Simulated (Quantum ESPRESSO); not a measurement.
# Carriers in Sc2AsP (invented, CuAu-ordered zincblende type)

How do electrons and holes move in Sc2AsP (invented, CuAu-ordered zincblende type)? Find the band edges, their curvature and the transport coefficients against doping.

Method: DFT PBEsol, scalar-relativistic, plane waves, GBRV ultrasoft pseudopotentials, in Quantum ESPRESSO 7.5.

**1. Set-up**

The structure is tetragonal, space group P-4m2 (No. 115). Conventional cell: a = 4.670 Å, b = 4.670 Å, c = 6.605 Å, α = 90.00°, β = 90.00°, γ = 90.00°. Nearest to P lie 4 Sc at 2.86 Å. Nearest to As lie 4 Sc at 2.86 Å. Sc has 2 P at 2.86 Å and 2 As at 2.86 Å nearest. Farther neighbours are not listed.

**2. A first look on a coarse mesh**

A coarse mesh with broad smearing shows cheaply whether there is a gap and how far the cell is from rest. The later settings follow from it.

probe.in reads:

```
 &control
    calculation='scf',
    prefix='x',
    outdir='./tmp',
    pseudo_dir='./pseudo',
    tprnfor=.true.,
    tstress=.true.,
    verbosity='high',
 /
 &system
    ibrav=0,
    nat=4,
    ntyp=3,
    ecutwfc=40.0,
    ecutrho=240.0,
    occupations='smearing',
    smearing='gaussian',
    degauss=0.01,
 /
 &electrons
    conv_thr=1.0d-07,
    mixing_beta=0.7,
    electron_maxstep=100,
 /
ATOMIC_SPECIES
 P      30.9738  P.upf
 As     74.9216  As.upf
 Sc     44.9559  Sc.upf
CELL_PARAMETERS angstrom
     4.670360000    0.000000000    0.000000000
     0.000000000    4.670360000    0.000000000
     0.000000000    0.000000000    6.604890000
ATOMIC_POSITIONS crystal
 P      0.000000000   0.000000000   0.000000000
 As     0.500000000   0.500000000   0.500000000
 Sc     0.000000000   0.500000000   0.250000000
 Sc     0.500000000   0.000000000   0.750000000
K_POINTS automatic
 4 4 4 0 0 0
```

Launch:

```bash
$ OMP_NUM_THREADS=1 mpirun -n 4 pw.x -nk 4 -in probe.in > probe.out
```

The log of the run:

```text
Program PWSCF v.7.5

     This program is part of the open-source Quantum ESPRESSO suite
     for quantum simulation of materials; please cite
         "P. Giannozzi et al., J. Phys.:Condens. Matter 21 395502 (2009);
         "P. Giannozzi et al., J. Phys.:Condens. Matter 29 465901 (2017);
         "P. Giannozzi et al., J. Chem. Phys. 152 154105 (2020);
     in publications or presentations arising from this work. More details at

     Message from routine setup:
     using ibrav=0 with symmetry is DISCOURAGED, use correct ibrav instead

     G-vector sticks info
     --------------------
     sticks:   dense  smooth     PW     G-vecs:    dense   smooth      PW
     Sum        1481     989    293                61117    33199    5431

     Using Slab Decomposition

     bravais-lattice index     =            0
     lattice parameter (alat)  =       8.8257  a.u.
     unit-cell volume          =     972.2163 (a.u.)^3
     number of atoms/cell      =            4
     number of atomic types    =            3
     number of electrons       =        32.00
     number of Kohn-Sham states=           20
     kinetic-energy cutoff     =      40.0000  Ry
     charge density cutoff     =     240.0000  Ry
     scf convergence threshold =      1.0E-07
     mixing beta               =       0.7000
     number of iterations used =            8  plain     mixing
     Exchange-correlation= SLA  PW   PSX  PSC
                           (   1   4  10   8   0   0   0)

     celldm(1)=   8.825701  celldm(2)=   0.000000  celldm(3)=   0.000000
     celldm(4)=   0.000000  celldm(5)=   0.000000  celldm(6)=   0.000000

     crystal axes: (cart. coord. in units of alat)
               a(1) = (   1.000000   0.000000   0.000000 )
               a(2) = (   0.000000   1.000000   0.000000 )
               a(3) = (   0.000000   0.000000   1.414214 )

     reciprocal axes: (cart. coord. in units 2 pi/alat)
               b(1) = (  1.000000  0.000000  0.000000 )
               b(2) = (  0.000000  1.000000  0.000000 )
               b(3) = (  0.000000  0.000000  0.707106 )

     PseudoPot. # 1 for P  read from file:
     ./pseudo/P.upf
     Pseudo is Ultrasoft + core correction, Zval =  5.0
     Using radial grid of  903 points,  6 beta functions with:
                l(1) =   0
                l(2) =   0
                l(3) =   1
                l(4) =   1
                l(5) =   2
                l(6) =   2
     Q(r) pseudized with  8 coefficients,  rinner =    1.300   1.300   1.300
                                                       1.300   1.300

     PseudoPot. # 2 for As read from file:
     ./pseudo/As.upf
     Pseudo is Ultrasoft + core correction, Zval =  5.0
     Using radial grid of  875 points,  6 beta functions with:
                l(1) =   0
                l(2) =   0
                l(3) =   1
                l(4) =   1
                l(5) =   2
                l(6) =   2
     Q(r) pseudized with  8 coefficients,  rinner =    1.300   1.300   1.300
                                                       1.300   1.300

     PseudoPot. # 3 for Sc read from file:
     ./pseudo/Sc.upf
     Pseudo is Ultrasoft + core correction, Zval = 11.0
     Using radial grid of  849 points,  6 beta functions with:
                l(1) =   0
                l(2) =   0
                l(3) =   1
                l(4) =   1
                l(5) =   2
                l(6) =   2
     Q(r) pseudized with  6 coefficients,  rinner =    1.200   1.200   1.200
                                                       1.200   1.200

     atomic species   valence    mass     pseudopotential
     P                 5.00    30.97380     P ( 1.00)
     As                5.00    74.92160     As( 1.00)
     Sc               11.00    44.95590     Sc( 1.00)

      8 Sym. Ops. (no inversion) found

                                    s                        frac. trans.

      isym =  1     identity

 cryst.   s( 1) = (     1          0          0      )
                  (     0          1          0      )
                  (     0          0          1      )

 cart.    s( 1) = (  1.0000000  0.0000000  0.0000000 )
                  (  0.0000000  1.0000000  0.0000000 )
                  (  0.0000000  0.0000000  1.0000000 )

      isym =  2     180 deg rotation - cart. axis [0,0,1]

 cryst.   s( 2) = (    -1          0          0      )
                  (     0         -1          0      )
                  (     0          0          1      )

 cart.    s( 2) = ( -1.0000000  0.0000000  0.0000000 )
                  (  0.0000000 -1.0000000  0.0000000 )
                  (  0.0000000  0.0000000  1.0000000 )

      isym =  3     180 deg rotation - cart. axis [1,1,0]

 cryst.   s( 3) = (     0          1          0      )
                  (     1          0          0      )
                  (     0          0         -1      )

 cart.    s( 3) = (  0.0000000  1.0000000  0.0000000 )
                  (  1.0000000  0.0000000  0.0000000 )
                  (  0.0000000  0.0000000 -1.0000000 )

      isym =  4     180 deg rotation - cart. axis [1,-1,0]

 cryst.   s( 4) = (     0         -1          0      )
                  (    -1          0          0      )
                  (     0          0         -1      )

 cart.    s( 4) = (  0.0000000 -1.0000000  0.0000000 )
                  ( -1.0000000  0.0000000  0.0000000 )
                  (  0.0000000  0.0000000 -1.0000000 )

      isym =  5     inv. 180 deg rotation - cart. axis [0,1,0]

 cryst.   s( 5) = (     1          0          0      )
[...]
cart.    s( 5) = (  1.0000000  0.0000000  0.0000000 )
[...]
isym =  6     inv. 180 deg rotation - cart. axis [1,0,0]

 cryst.   s( 6) = (    -1          0          0      )
[...]
cart.    s( 6) = ( -1.0000000  0.0000000  0.0000000 )
[...]
isym =  7     inv.  90 deg rotation - cart. axis [0,0,-1]

 cryst.   s( 7) = (     0          1          0      )
                  (    -1          0          0      )
                  (     0          0         -1      )

 cart.    s( 7) = (  0.0000000 -1.0000000  0.0000000 )
                  (  1.0000000  0.0000000  0.0000000 )
                  (  0.0000000  0.0000000 -1.0000000 )

      isym =  8     inv.  90 deg rotation - cart. axis [0,0,1]

 cryst.   s( 8) = (     0         -1          0      )
                  (     1          0          0      )
                  (     0          0         -1      )

 cart.    s( 8) = (  0.0000000  1.0000000  0.0000000 )
                  ( -1.0000000  0.0000000  0.0000000 )
[...]
occupation numbers
[...]
0.0000   0.0000   0.0000   0.0000

          k = 0.0000-0.5000 0.1768 (  4136 PWs)   bands (ev):

[...]
4.6405   4.6476   4.6947   4.7045

     occupation numbers
[...]
0.0000   0.0000   0.0000   0.0000

          k = 0.0000-0.5000-0.3536 (  4120 PWs)   bands (ev):

[...]
occupation numbers
[...]
k = 0.2500 0.2500 0.0000 (  4165 PWs)   bands (ev):

[...]
occupation numbers
[...]
k = 0.2500 0.2500 0.1768 (  4165 PWs)   bands (ev):

[...]
occupation numbers
[...]
k = 0.2500 0.2500-0.3536 (  4170 PWs)   bands (ev):

[...]
occupation numbers
[...]
k = 0.2500-0.5000 0.0000 (  4170 PWs)   bands (ev):

[...]
occupation numbers
[...]
k = 0.2500-0.5000 0.1768 (  4162 PWs)   bands (ev):

[...]
occupation numbers
[...]
k = 0.2500-0.5000-0.3536 (  4124 PWs)   bands (ev):

[...]
4.3662   4.3708   4.6647   4.6790

     occupation numbers
[...]
0.0000   0.0000   0.0000   0.0000

          k =-0.5000-0.5000 0.0000 (  4136 PWs)   bands (ev):

[...]
3.9773   4.0027   4.7577   4.7578

     occupation numbers
[...]
0.0000   0.0000   0.0000   0.0000

          k =-0.5000-0.5000 0.1768 (  4164 PWs)   bands (ev):

   -47.0190 -47.0190 -25.6766 -25.6721 -25.6667 -25.6667 -25.6667 -25.6630
    -5.8332  -5.0488   1.0388   1.0388   2.0862   2.0862   2.3327   2.3423
     3.9750   3.9991   4.6212   4.6213

     occupation numbers
     1.0000   1.0000   1.0000   1.0000   1.0000   1.0000   1.0000   1.0000
     1.0000   1.0000   1.0000   1.0000   1.0000   1.0000   1.0000   1.0000
     0.0000   0.0000   0.0000   0.0000

          k =-0.5000-0.5000-0.3536 (  4240 PWs)   bands (ev):

   -47.0190 -47.0190 -25.6758 -25.6731 -25.6667 -25.6667 -25.6658 -25.6640
    -5.8327  -5.0482   1.4458   1.4458   1.5592   1.5592   2.2855   2.2985
     3.9735   3.9966   4.5524   4.5524

     occupation numbers
     1.0000   1.0000   1.0000   1.0000   1.0000   1.0000   1.0000   1.0000
     1.0000   1.0000   1.0000   1.0000   1.0000   1.0000   1.0000   1.0000
     0.0000   0.0000   0.0000   0.0000

     the Fermi energy is     3.1780 ev

!    total energy              =    -244.07864423 Ry
     estimated scf accuracy    <       0.00000005 Ry
     smearing contrib. (-TS)   =      -0.00000000 Ry
     internal energy E=F+TS    =    -244.07864423 Ry

     The total energy is F=E-TS. E is the sum of the following terms:
     one-electron contribution =    -123.90025186 Ry
     hartree contribution      =      64.15619347 Ry
     xc contribution           =     -62.93777512 Ry
     ewald contribution        =    -121.39681072 Ry

     convergence has been achieved in  13 iterations

     Forces acting on atoms (cartesian axes, Ry/au):

     atom    1 type  1   force =     0.00000000    0.00000000    0.00000000
     atom    2 type  2   force =     0.00000000    0.00000000    0.00000000
     atom    3 type  3   force =     0.00000000    0.00000000   -0.01454307
     atom    4 type  3   force =     0.00000000    0.00000000    0.01454307
     The non-local contrib.  to forces
     atom    1 type  1   force =     0.00000000    0.00000000    0.00000000
     atom    2 type  2   force =     0.00000000    0.00000000    0.00000000
     atom    3 type  3   force =     0.00000000    0.00000000    0.00162982
     atom    4 type  3   force =     0.00000000    0.00000000   -0.00162982
     The ionic contribution  to forces
     atom    1 type  1   force =    -0.00000000   -0.00000000    0.00000000
     atom    2 type  2   force =    -0.00000000   -0.00000000    0.00000000
     atom    3 type  3   force =     0.00000000   -0.00000000    0.00000000
     atom    4 type  3   force =    -0.00000000   -0.00000000   -0.00000000
     The local contribution  to forces
     atom    1 type  1   force =    -0.00000000    0.00000000   -0.00000000
     atom    2 type  2   force =     0.00000000    0.00000000    0.00000000
     atom    3 type  3   force =    -0.00000000    0.00000000   -0.01576022
     atom    4 type  3   force =     0.00000000    0.00000000    0.01576022
     The core correction contribution to forces
[...]
The Hubbard contrib.    to forces
     atom    1 type  1   force =     0.00000000    0.00000000    0.00000000
     atom    2 type  2   force =     0.00000000    0.00000000    0.00000000
     atom    3 type  3   force =     0.00000000    0.00000000    0.00000000
     atom    4 type  3   force =     0.00000000    0.00000000    0.00000000
     The SCF correction term to forces
     atom    1 type  1   force =     0.00000000   -0.00000000   -0.00000000
     atom    2 type  2   force =     0.00000000    0.00000000   -0.00000000
     atom    3 type  3   force =     0.00000000   -0.00000000   -0.00032124
     atom    4 type  3   force =    -0.00000000   -0.00000000    0.00032124

     Total force =     0.020567     Total SCF correction =     0.000454

     Computing stress (Cartesian axis) and pressure

          total   stress  (Ry/bohr**3)                   (kbar)     P=     -107.31
  -0.00072923   0.00000000   0.00000000         -107.27        0.00        0.00
   0.00000000  -0.00072923   0.00000000            0.00     -107.27        0.00
   0.00000000   0.00000000  -0.00073000            0.00        0.00     -107.39

     kinetic stress (kbar)   3302.60     -0.00      0.00
                               -0.00   3302.60      0.00
                                0.00      0.00   3302.52

     local   stress (kbar)   -314.05     -0.00     -0.00
                               -0.00   -314.05      0.00
                               -0.00      0.00   -313.81

     nonloc. stress (kbar)   1453.39      0.00      0.00
                                0.00   1453.39      0.00
                                0.00      0.00   1453.14

     hartree stress (kbar)   3235.81     -0.00      0.00
                               -0.00   3235.81      0.00
                                0.00      0.00   3235.79

     exc-cor stress (kbar)   3273.46     -0.00      0.00
                               -0.00   3273.46     -0.00
                                0.00     -0.00   3273.46

     corecor stress (kbar)  -4935.67     -0.00      0.00
                               -0.00  -4935.67      0.00
                                0.00      0.00  -4935.69

     ewald   stress (kbar)  -6122.81     -0.00      0.00
                               -0.00  -6122.81      0.00
                                0.00      0.00  -6122.81

     hubbard stress (kbar)      0.00      0.00      0.00
                                0.00      0.00      0.00
                                0.00      0.00      0.00

     DFT-D   stress (kbar)      0.00      0.00      0.00
[...]
XDM     stress (kbar)      0.00      0.00      0.00
[...]
dft-nl  stress (kbar)      0.00      0.00      0.00
                                0.00      0.00      0.00
                                0.00      0.00      0.00

     TS-vdW  stress (kbar)      0.00      0.00      0.00
                                0.00      0.00      0.00
                                0.00      0.00      0.00

     MDB     stress (kbar)      0.00      0.00      0.00
                                0.00      0.00      0.00
                                0.00      0.00      0.00

     3D-RISM stress (kbar)      0.00      0.00      0.00
                                0.00      0.00      0.00
                                0.00      0.00      0.00

     Writing all to output data dir ./tmp/x.save/ :
     XML data file, charge density, pseudopotentials, collected wavefunctions

   JOB DONE.
```

Run time: 15 s. Hardware: 4 MPI ranks of Arm Neoverse V2, shared host; peak memory 0.13 GiB.

A gap read on the k-mesh alone can miss the band edges.

This step gave:

```yaml
free_energy: -3320.8591 eV
energy_per_atom: -830.2148 eV
volume_per_atom: 36.02 Å³
pressure: -10.73 GPa
gap_on_the_ground_state_mesh: 1.585 eV
```

Force by atom:

```csv
atom,x (eV/Å),y (eV/Å),z (eV/Å),size
P1,0.000,0.000,0.000,0.000
As2,0.000,0.000,0.000,0.000
Sc3,0.000,0.000,-0.374,0.374
Sc4,0.000,0.000,0.374,0.374
```

The cell starts stretched (-10.7 GPa), and the mesh shows a gap of 1.59 eV.

(Continued in part 2 of 6.)

[Launcher and loader lines and one remark on files are left out of these logs.]

[Logs are printed without paths, hosts, clocks, repeated set-up lines and the standing remarks that a program may print on its own settings, such as how far it seeks lower states.]

[Hosts, paths, dates, database ids (printed as entryN), source tags and the programs' standing remarks are cut or masked in the printed files.]
